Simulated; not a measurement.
**Magnetoresistance across the layers: Pt(100) / 2 Fe(100) / 1 Pt(100) / 2 Fe(100) / Pt(100)**

Aim: conductance with parallel and antiparallel films against the spacer's thickness, first Pt(100) / 2 Fe(100) / 1 Pt(100) / 2 Fe(100) / Pt(100).

Program: an electronic-structure code. Level of theory: plane-wave DFT, PBE, PAW files, collinear spin; ballistic transport by layer matching (Landauer), zero bias; PAW set soft_1. Results are calculated unless marked as measured.

Report form: the programs' logs are mostly left out.

In doubt: warnings of the run leave room for a lower electronic state (steps 2, 6), so energies may not be the lowest and differences between runs may mislead.

### 1. Starting point

The cell holds 14 atoms: 10 Pt and 4 Fe. Cell: a = 2.773 Å, b = 2.773 Å, c = 25.735 Å, α = 90.0°, β = 90.0°, γ = 90.0°. It derives from Pt and Fe. Regions: lead, 9 atoms (9 Pt); films, 5 atoms (4 Fe and 1 Pt). The structure is stacked along c, and the current runs across the ab planes.

Coordinates:

```cif
data_structure
_symmetry_space_group_name_H-M 'P 1'
_symmetry_Int_Tables_number 1
_cell_length_a 2.7731
_cell_length_b 2.7731
_cell_length_c 25.7345
_cell_angle_alpha 90.000
_cell_angle_beta 90.000
_cell_angle_gamma 90.000
_cell_volume 197.91
loop_
_atom_site_label
_atom_site_type_symbol
_atom_site_fract_x
_atom_site_fract_y
_atom_site_fract_z
_atom_site_occupancy
Pt1 Pt 0.00000 0.00000 0.03810 1
Pt2 Pt 0.50000 0.50000 0.11430 1
Pt3 Pt 0.00000 0.00000 0.19049 1
Pt4 Pt 0.50000 0.50000 0.26669 1
Fe5 Fe 0.00000 0.00000 0.33454 1
Fe6 Fe 0.50000 0.50000 0.39405 1
Pt7 Pt 0.00000 0.00000 0.46190 1
Fe8 Fe 0.50000 0.50000 0.52975 1
Fe9 Fe 0.00000 0.00000 0.58926 1
Pt10 Pt 0.50000 0.50000 0.65711 1
Pt11 Pt 0.00000 0.00000 0.73331 1
Pt12 Pt 0.50000 0.50000 0.80951 1
Pt13 Pt 0.00000 0.00000 0.88570 1
Pt14 Pt 0.50000 0.50000 0.96190 1
```

### 2. Parallel, 1-layer spacer

Two magnetic films with parallel starting moments sit in the lead. A narrow smearing and a dense mesh are used since the coupling energy is a small difference of large numbers. Energies from -0.27 to 0.27 eV in steps of 0.036 eV cover the slope of the Fermi function at 300 K, so the program can form a conductance.

Input file input.yaml:

```yaml
crystal:
  lattice:
    - [2.7731313745, 0.0, 0.0]
    - [0.0, 2.7731313745, 0.0]
    - [0.0, 0.0, 25.7345479708]
  atoms:
    - { symbol: Pt, position: [0.0, 0.0, 0.0380985903] }
    - { symbol: Pt, position: [0.5, 0.5, 0.1142957709] }
    - { symbol: Pt, position: [0.0, 0.0, 0.1904929516] }
    - { symbol: Pt, position: [0.5, 0.5, 0.2666901322] }
    - { symbol: Fe, position: [0.0, 0.0, 0.3345422467], spin: 3.0 }
    - { symbol: Fe, position: [0.5, 0.5, 0.3940492952], spin: 3.0 }
    - { symbol: Pt, position: [0.0, 0.0, 0.4619014097] }
    - { symbol: Fe, position: [0.5, 0.5, 0.5297535242], spin: 3.0 }
    - { symbol: Fe, position: [0.0, 0.0, 0.5892605727], spin: 3.0 }
    - { symbol: Pt, position: [0.5, 0.5, 0.6571126872] }
    - { symbol: Pt, position: [0.0, 0.0, 0.7333098678] }
    - { symbol: Pt, position: [0.5, 0.5, 0.8095070484] }
    - { symbol: Pt, position: [0.0, 0.0, 0.8857042291] }
    - { symbol: Pt, position: [0.5, 0.5, 0.9619014097] }
magnetization:
  spin_polarized: true
kpoints:
  mp_grid: { grid: [15, 15, 1] }
hamiltonian:
  xc: pbe
  pseudopotentials: { kind: paw, paw: { folder: soft_1 } }
scf:
  occupations: { method: fermi_dirac, width: 0.05 }
output:
  transmission:
    leads: [[0, 1]]
    kmesh: [22, 22]
    e_range: [-0.27, 0.27]
    de: 0.036
  write_potential: true
  write_density: true
  volumetric_format: npy
```

Command:

```sh
dft run input.yaml --threads 8 --pin off --max-ram 15360MiB --backend cpu --events-out ev --progress --plain --runs-dir out
```

It took 2.7 min on 8 threads of Intel Xeon at 2.70GHz, shared host; peak memory 2.4 GiB.

This step gave:

```
free energy                                                                : -143169.4834 eV
energy at zero smearing                                                    : -143169.3993 eV
Fermi energy                                                               : 22.19 eV
magnetization                                                              : 12.44 μB
absolute magnetization                                                     : 12.91 μB
cell area                                                                  : 7.690 Å²
step of the lead's potential                                               : 10.4 meV
ballistic conductance of the lead                                          : 2.06e15 S/m²
estimated errors of the lead's conductance                                 : 0, 7.5, 3.5 % (band edges, k-mesh, distance from neutral)
lead conductance per cell                                                  : 2.045 G₀
conductance of the junction                                                : 5.71e14 S/m²
junction conductance per cell                                              : 0.5668 G₀
estimated errors of the junction's conductance                             : 0.3, 0.5, 6.3, 81.4, 0.8 % (energy step, band edges, k-mesh, leads' steps, distance from neutral)
area resistance that the stack adds (contact term taken off, spin by spin) : 1.239 fΩ m²
```

Per spin. The transmission, zone mean by energy, zero at the Fermi level:

| energy (eV) | T up | T down |
| --- | --- | --- |
| -0.270 | 0.841 | 0.536 |
| -0.234 | 0.804 | 0.549 |
| -0.198 | 0.793 | 0.556 |
| -0.162 | 0.768 | 0.493 |
| -0.126 | 0.753 | 0.485 |
| -0.090 | 0.745 | 0.449 |
| -0.054 | 0.687 | 0.482 |
| -0.018 | 0.678 | 0.455 |
| 0.018 | 0.663 | 0.474 |
| 0.054 | 0.654 | 0.462 |
| 0.090 | 0.658 | 0.420 |
| 0.126 | 0.652 | 0.372 |
| 0.162 | 0.649 | 0.350 |
| 0.198 | 0.650 | 0.332 |
| 0.234 | 0.672 | 0.327 |
| 0.270 | 0.681 | 0.350 |

Per spin. Table of open channels, zone mean by energy, zero at the Fermi level:

```csv
energy (eV),lead up,lead down
-0.270,2.46,2.43
-0.234,2.42,2.45
-0.198,2.47,2.47
-0.162,2.52,2.49
-0.126,2.33,2.40
-0.090,2.27,2.28
-0.054,2.27,2.34
-0.018,2.07,2.24
0.018,1.94,1.97
0.054,1.78,1.87
0.090,1.68,1.68
0.126,1.54,1.53
0.162,1.46,1.42
0.198,1.31,1.34
0.234,1.23,1.29
0.270,1.26,1.23
```

Transmission over k1 and k2. At -0.0180 eV from the Fermi level (the log's summary may quote the solved energy on the other side of it), spin up.

Values, 12 rows by 16 columns, each cell a mean:
```
0.64 0.48 0.26 0.15 0.06 0.01 0.15 0.42 0.40 0.39 0.06 0.01 0.10 0.16 0.34 0.47
0.45 0.22 0.85 0.97 0.92 0.86 0.87 0.97 0.96 0.94 0.86 0.87 0.94 0.98 0.64 0.21
0.03 0.12 0.87 1.02 0.99 0.96 0.98 1.00 1.00 1.00 0.97 0.97 1.00 1.03 0.63 0.09
0.02 0.01 0.78 0.96 0.98 1.00 1.00 0.99 0.98 0.99 1.01 1.00 0.97 0.95 0.52 0.01
0.17 0.20 0.80 0.98 0.99 1.00 0.98 0.90 0.86 0.92 0.99 1.00 0.99 0.97 0.56 0.27
0.31 0.48 0.95 1.00 1.00 0.98 0.90 0.72 0.70 0.76 0.93 0.99 1.00 0.99 0.92 0.27
0.44 0.42 0.90 0.99 1.00 0.99 0.94 0.80 0.74 0.84 0.96 1.00 1.00 0.99 0.78 0.35
0.03 0.03 0.77 0.95 0.98 1.01 1.00 0.97 0.95 0.98 1.01 1.00 0.98 0.95 0.51 0.05
0.02 0.05 0.82 0.99 0.98 0.98 0.99 1.00 0.99 1.00 0.99 0.98 0.98 0.99 0.57 0.04
0.18 0.16 0.90 1.05 1.00 0.95 0.96 0.99 0.99 0.99 0.95 0.96 1.01 1.06 0.66 0.15
0.39 0.43 0.52 0.49 0.41 0.34 0.37 0.77 0.79 0.63 0.35 0.35 0.45 0.49 0.56 0.31
1.31 0.50 0.49 0.06 0.02 0.02 0.14 0.43 0.16 0.38 0.07 0.02 0.03 0.18 0.36 0.79
```
Columns: k1 (b1) from -0.5 to 0.455; rows upwards: k2 (b2) from -0.5 to 0.455.

Open channels over k1 and k2. At -0.0180 eV from the Fermi level (the log's summary may quote the solved energy on the other side of it), spin up.

Ten even steps from '_' (0.00) to '@' (4.00):
```
++::__####@@@@@@++++++@@++++++@@@@@@####__::
____++::####________++@@++________####::++__
++##::++++++++::::::######::::::++++++++::##
@@####++++++++++::::######::::++++++++++####
@@@@##++++++++++++::######::++++++++++++##@@
@@@@__++++++++++++++++##++++++++++++++++__@@
@@@@__::++++++++++++++++++++++++++++++::__@@
@@++__::::++++++++++++++++++++++++++::::__++
++++__::::::++++++++++++++++++++++::::::__++
++++++######++++++++++##++++++++++######++++
++@@@@########++++++##@@##++++++########@@@@
++++++######++++++++++##++++++++++######++++
++++__::::::++++++++++++++++++++++::::::__++
@@++__::::++++++++++++++++++++++++++::::__++
@@@@__::++++++++++++++++++++++++++++++::__@@
@@@@__++++++++++++++++##++++++++++++++++__@@
@@@@##++++++++++++::######::++++++++++++##@@
@@####++++++++++::::######::::++++++++++####
++##::++++++++::::::######::::::++++++++::##
____++::####________++@@++________####::++__
++::__####@@@@@@++++++@@++++++@@@@@@####__::
@@++__++@@@@@@@@@@++++++++++@@@@@@@@@@++__++
```
Columns: k1 (b1) from -0.5 to 0.455; rows upwards: k2 (b2) from -0.5 to 0.455.

The lead's potential steps by 10 meV from period to period, small in itself. The program estimates the junction's conductance to 6.3 % from the k-mesh, 0.8 % from the leads' distance from neutral and 81 % from their steps; more lead layers would test the latter.

By hand: 1/G − 1/G_lead = 1/0.5711 − 1/2.061 = 1.27 fΩ m² with G in 10¹⁵ S/m².

### 3. Antiparallel, 1-layer spacer, alignment antiparallel

The second film's moments are reversed.

input.yaml: that of step 2 with these lines changed.

```diff
@@ -13,4 +13,4 @@
     - { symbol: Pt, position: [0.0, 0.0, 0.4619014097] }
-    - { symbol: Fe, position: [0.5, 0.5, 0.5297535242], spin: 3.0 }
-    - { symbol: Fe, position: [0.0, 0.0, 0.5892605727], spin: 3.0 }
+    - { symbol: Fe, position: [0.5, 0.5, 0.5297535242], spin: -3.0 }
+    - { symbol: Fe, position: [0.0, 0.0, 0.5892605727], spin: -3.0 }
     - { symbol: Pt, position: [0.5, 0.5, 0.6571126872] }
@@ -38 +38,2 @@
   volumetric_format: npy
+  elf: true
```

Run time: 3.7 min. Hardware: 8 threads; peak memory 2.5 GiB.

This step gave:

```
free energy                                                                : -143169.5350 eV
energy at zero smearing                                                    : -143169.4550 eV
absolute magnetization                                                     : 12.48 μB
step of the lead's potential                                               : 10.6 meV
ballistic conductance of the lead                                          : 2.07e15 S/m²
estimated errors of the lead's conductance                                 : 0, 7.5, 3.1 % (band edges, k-mesh, distance from neutral)
lead conductance per cell                                                  : 2.054 G₀
conductance of the junction                                                : 4.05e14 S/m²
junction conductance per cell                                              : 0.4024 G₀
estimated errors of the junction's conductance                             : 0, 1.4, 9.7, 10.8, 0.4 % (energy step, band edges, k-mesh, leads' steps, distance from neutral)
area resistance that the stack adds (contact term taken off, spin by spin) : 1.983 fΩ m²
```

Per spin. Table of transmission, zone mean by energy, zero at the Fermi level:

```csv
energy (eV),T up,T down
-0.270,0.490,0.490
-0.234,0.493,0.494
-0.198,0.492,0.492
-0.162,0.469,0.469
-0.126,0.434,0.436
-0.090,0.411,0.412
-0.054,0.396,0.405
-0.018,0.419,0.412
0.018,0.413,0.413
0.054,0.390,0.391
0.090,0.385,0.385
0.126,0.342,0.342
0.162,0.333,0.334
0.198,0.340,0.339
0.234,0.349,0.349
0.270,0.347,0.347
```

Transmission over k1 and k2. At -0.0180 eV from the Fermi level (the log's summary may quote the solved energy on the other side of it), spin up.

Ten even steps from '_' (0.000) to '@' (0.990):
```
==::____::++++..______..______..++++::____::
____++####++________@@..@@________++####++__
____##====++**%%@@**--__--**@@%%**++====##__
__::##==++**##@@@@##--..--##@@@@##**++==##::
..++++++**##%%@@@@::--..--::@@@@%%##**++++++
**++__**##%%@@@@##**..::..**##@@@@%%##**__++
....__%%@@@@@@##==::::==::::==##@@@@@@%%__..
______@@@@@@##==..__++..++__..==##@@@@@@____
______**##::**::__....__....__::**::##**____
____@@------..::++..::--::..++::..------@@__
__....__....::==..__--::--__..==::....__....
____@@------..::++..::--::..++::..------@@__
______**##::**::__....__....__::**::##**____
______@@@@@@##==..__++..++__..==##@@@@@@____
....__%%@@@@@@##==::::==::::==##@@@@@@%%__..
**++__**##%%@@@@##**..::..**##@@@@%%##**__++
..++++++**##%%@@@@::--..--::@@@@%%##**++++++
__::##==++**##@@@@##--..--##@@@@##**++==##::
____##====++**%%@@**--__--**@@%%**++====##__
____++####++________@@..@@________++####++__
==::____::++++..______..______..++++::____::
::==______..**..______________..**..______==
```
Columns: k1 (b1) from -0.5 to 0.455; rows upwards: k2 (b2) from -0.5 to 0.455.

Transmission over k1 and k2. At -0.0180 eV from the Fermi level (the log's summary may quote the solved energy on the other side of it), spin down.

Values, 12 rows by 16 columns, each cell a mean:
```
0.244 0.201 0.202 0.503 0.387 0.080 0.022 0.320 0.242 0.205 0.030 0.147 0.462 0.422 0.191 0.188
0.041 0.314 0.440 0.539 0.595 0.792 0.765 0.484 0.195 0.535 0.829 0.726 0.584 0.508 0.448 0.212
0.324 0.466 0.532 0.692 0.841 0.949 0.706 0.312 0.200 0.366 0.836 0.937 0.808 0.641 0.495 0.480
0.263 0.101 0.665 0.909 0.939 0.729 0.424 0.297 0.330 0.310 0.494 0.822 0.945 0.875 0.441 0.158
0.052 0.062 0.619 0.705 0.593 0.337 0.131 0.241 0.165 0.196 0.155 0.453 0.562 0.769 0.436 0.049
0.057 0.330 0.279 0.233 0.193 0.357 0.226 0.240 0.292 0.176 0.307 0.304 0.209 0.232 0.362 0.211
0.049 0.288 0.506 0.452 0.322 0.294 0.240 0.174 0.201 0.161 0.286 0.304 0.305 0.516 0.504 0.155
0.086 0.035 0.733 0.929 0.856 0.532 0.214 0.341 0.313 0.266 0.276 0.656 0.878 0.929 0.485 0.056
0.443 0.295 0.557 0.792 0.919 0.902 0.631 0.266 0.237 0.341 0.728 0.937 0.895 0.739 0.418 0.375
0.118 0.469 0.506 0.589 0.721 0.916 0.807 0.422 0.190 0.490 0.904 0.863 0.689 0.549 0.539 0.379
0.046 0.227 0.352 0.584 0.376 0.321 0.299 0.539 0.286 0.423 0.329 0.305 0.447 0.548 0.342 0.138
0.384 0.189 0.029 0.197 0.506 0.166 0.050 0.041 0.074 0.043 0.060 0.309 0.430 0.123 0.014 0.303
```
Columns: k1 (b1) from -0.5 to 0.455; rows upwards: k2 (b2) from -0.5 to 0.455.

Spin density in the ca plane at fractional y = 0.000, with atoms of Pt and Fe within 0.2 Å of it.

Ten even steps from '0' (-4.7 e/Å³) to '9' (4.5 e/Å³), each cell a mean:
```
55555555555555555555556886555555555555554113
55555555555555555555555665555555555555554444
55555555555555555555555555555555555555555545
55555555555555555555555555555555555555555555
55555555555555555555555555555555555555555555
55555555555555555555555555555555555555555444
55555555555555555555555775555555555555554324
55555555555555555555556996555555555555543003
```
Columns run along c (16.0 Å, from fractional 0.00 to 0.62 of the cell), rows up along a (2.8 Å). Atoms in or near the plane, at fractional coordinates: Pt at (0.04, 0.00), Pt at (0.19, 0.00), Fe at (0.33, 0.00), Pt at (0.46, 0.00), Fe at (0.59, 0.00).

Electrostatic potential energy in the ca plane at fractional y = 0.000, with atoms of Pt and Fe within 0.2 Å of it. With pseudopotentials it is smooth inside the atoms' cores, unlike the true potential.

Values in eV, 5 rows by 16 columns, each cell a mean:
```
-19 -29  22  23 -24 -25  23  20 -25   1  23 -24 -26  23   3 -25
 12   9  23  23  11  10  23  22  11  19  23  11  10  23  20  11
 21  20  23  22  21  21  22  22  21  23  23  21  21  23  23  21
  1  -5  23  23  -2  -3  23  22  -2  14  23  -2  -3  23  15  -2
-26 -36  21  23 -30 -32  22  18 -31  -4  23 -30 -32  22  -2 -32
```
Columns run along c (16.0 Å, from fractional 0.00 to 0.62 of the cell; values clipped at the 3rd and 97th percentile), rows up along a (2.8 Å). Atoms in or near the plane, at fractional coordinates: Pt at (0.04, 0.00), Pt at (0.19, 0.00), Fe at (0.33, 0.00), Pt at (0.46, 0.00), Fe at (0.59, 0.00).

ELF in the ca plane at fractional y = 0.000, with atoms of Pt and Fe within 0.2 Å of it. It is the smooth field of the valence electrons, not physical close to the nuclei.

Values, 5 rows by 16 columns, each cell a mean:
```
0.47 0.51 0.21 0.20 0.49 0.50 0.21 0.18 0.50 0.27 0.29 0.49 0.50 0.29 0.26 0.52
0.29 0.31 0.24 0.24 0.30 0.31 0.25 0.27 0.18 0.31 0.30 0.32 0.33 0.29 0.31 0.18
0.25 0.26 0.26 0.26 0.26 0.26 0.27 0.30 0.22 0.40 0.27 0.30 0.30 0.27 0.40 0.22
0.35 0.39 0.23 0.23 0.36 0.37 0.23 0.24 0.24 0.27 0.30 0.38 0.38 0.30 0.27 0.24
0.51 0.55 0.21 0.19 0.53 0.53 0.21 0.16 0.64 0.30 0.28 0.52 0.53 0.28 0.28 0.65
```
Columns run along c (16.0 Å, from fractional 0.00 to 0.62 of the cell), rows up along a (2.8 Å). Atoms in or near the plane, at fractional coordinates: Pt at (0.04, 0.00), Pt at (0.19, 0.00), Fe at (0.33, 0.00), Pt at (0.46, 0.00), Fe at (0.59, 0.00).

The conductance of the junction is 4.1e14 S/m², 29 % under the 5.7e14 S/m² of the last finished run.

### 4. Magnetoresistance, 1-layer spacer

This step: plane-wave DFT, PBE, PAW files, collinear spin; ballistic transport by layer matching (Landauer), zero bias; (parallel - antiparallel) / antiparallel conductance; PAW set soft_1.

Numbers from this step:

```yaml
parallel: 5.71e14
antiparallel: 4.05e14
magnetoresistance: 40.84 %
```

Parallel films pass 0.571 and antiparallel ones 0.405×10¹⁵ S/m², a magnetoresistance of 41 %: one spin passes both films easily only when they are parallel.

### 5. Coupling energy, 1-layer spacer

This step: plane-wave DFT, PBE, PAW files, collinear spin; ballistic transport by layer matching (Landauer), zero bias; (E parallel - E antiparallel) / 2A, printed in mJ/m^2; PAW set soft_1.

Numbers from this step:

* E parallel less E antiparallel: 0.05565 eV
* coupling of the two films: 57.97 mJ/m²

The antiparallel state lies lower, by 56 meV per cell.

### 6. Parallel, 2-layer spacer, spacer layers 2

The spacer grows to 2 layers, parallel moments first.

This step: plane-wave DFT, PBE, PAW files, collinear spin; ballistic transport by layer matching (Landauer), zero bias; PAW set soft_1.

System of this step: Pt(100) / 2 Fe(100) / 2 Pt(100) / 2 Fe(100) / Pt(100). The cell holds 14 atoms: 10 Pt and 4 Fe. Its edges and angles: a = 2.773 Å, b = 2.773 Å, c = 25.735 Å, α = 90.0°, β = 90.0°, γ = 90.0°. It derives from Pt and Fe. Regions: lead, 8 atoms (8 Pt); films, 6 atoms (4 Fe and 2 Pt). The structure is stacked along c, and the current runs across the ab planes.

input.yaml: that of step 3 with these lines changed.

```diff
@@ -13,5 +13,5 @@
     - { symbol: Pt, position: [0.0, 0.0, 0.4619014097] }
-    - { symbol: Fe, position: [0.5, 0.5, 0.5297535242], spin: -3.0 }
-    - { symbol: Fe, position: [0.0, 0.0, 0.5892605727], spin: -3.0 }
-    - { symbol: Pt, position: [0.5, 0.5, 0.6571126872] }
+    - { symbol: Pt, position: [0.5, 0.5, 0.5380985903] }
+    - { symbol: Fe, position: [0.0, 0.0, 0.6059507048], spin: 3.0 }
+    - { symbol: Fe, position: [0.5, 0.5, 0.6654577533], spin: 3.0 }
     - { symbol: Pt, position: [0.0, 0.0, 0.7333098678] }
@@ -38,2 +38 @@
   volumetric_format: npy
-  elf: true
```

Run time: 3.2 min. Hardware: 8 threads; peak memory 2.4 GiB; 17 min of CPU time.

This step gave:

```
free energy                                                                : -143169.6617 eV
energy at zero smearing                                                    : -143169.5844 eV
Fermi energy                                                               : 22.18 eV
magnetization                                                              : 12.80 μB
absolute magnetization                                                     : 13.30 μB
step of the lead's potential                                               : 21.1 meV
ballistic conductance of the lead                                          : 2.06e15 S/m²
estimated errors of the lead's conductance                                 : 0, 7.5, 3.3 % (band edges, k-mesh, distance from neutral)
lead conductance per cell                                                  : 2.049 G₀
conductance of the junction                                                : 5.14e14 S/m²
junction conductance per cell                                              : 0.5101 G₀
estimated errors of the junction's conductance                             : 0.5, 0.2, 7.7, 16.3, 0.5 % (energy step, band edges, k-mesh, leads' steps, distance from neutral)
area resistance that the stack adds (contact term taken off, spin by spin) : 1.420 fΩ m²
```

Per spin. The transmission, zone mean by energy, zero at the Fermi level:

```csv
energy (eV),T up,T down
-0.270,0.883,0.293
-0.234,0.786,0.332
-0.198,0.755,0.320
-0.162,0.713,0.312
-0.126,0.686,0.308
-0.090,0.689,0.348
-0.054,0.639,0.395
-0.018,0.625,0.414
0.018,0.633,0.384
0.054,0.626,0.339
0.090,0.628,0.341
0.126,0.623,0.380
0.162,0.621,0.382
0.198,0.630,0.377
0.234,0.650,0.396
0.270,0.657,0.377
```

The conductance of the junction is 5.1e14 S/m², 27 % over the 4.1e14 S/m² of the last finished run.

(Continued in part 2 of 2.)

[Logs are printed without paths, hosts, clocks, repeated set-up lines and the standing remarks that a program may print on its own settings, such as how far it seeks lower states.]

[Hosts, paths, dates, database ids (printed as entryN), source tags and the programs' standing remarks are cut or masked in the printed files.]
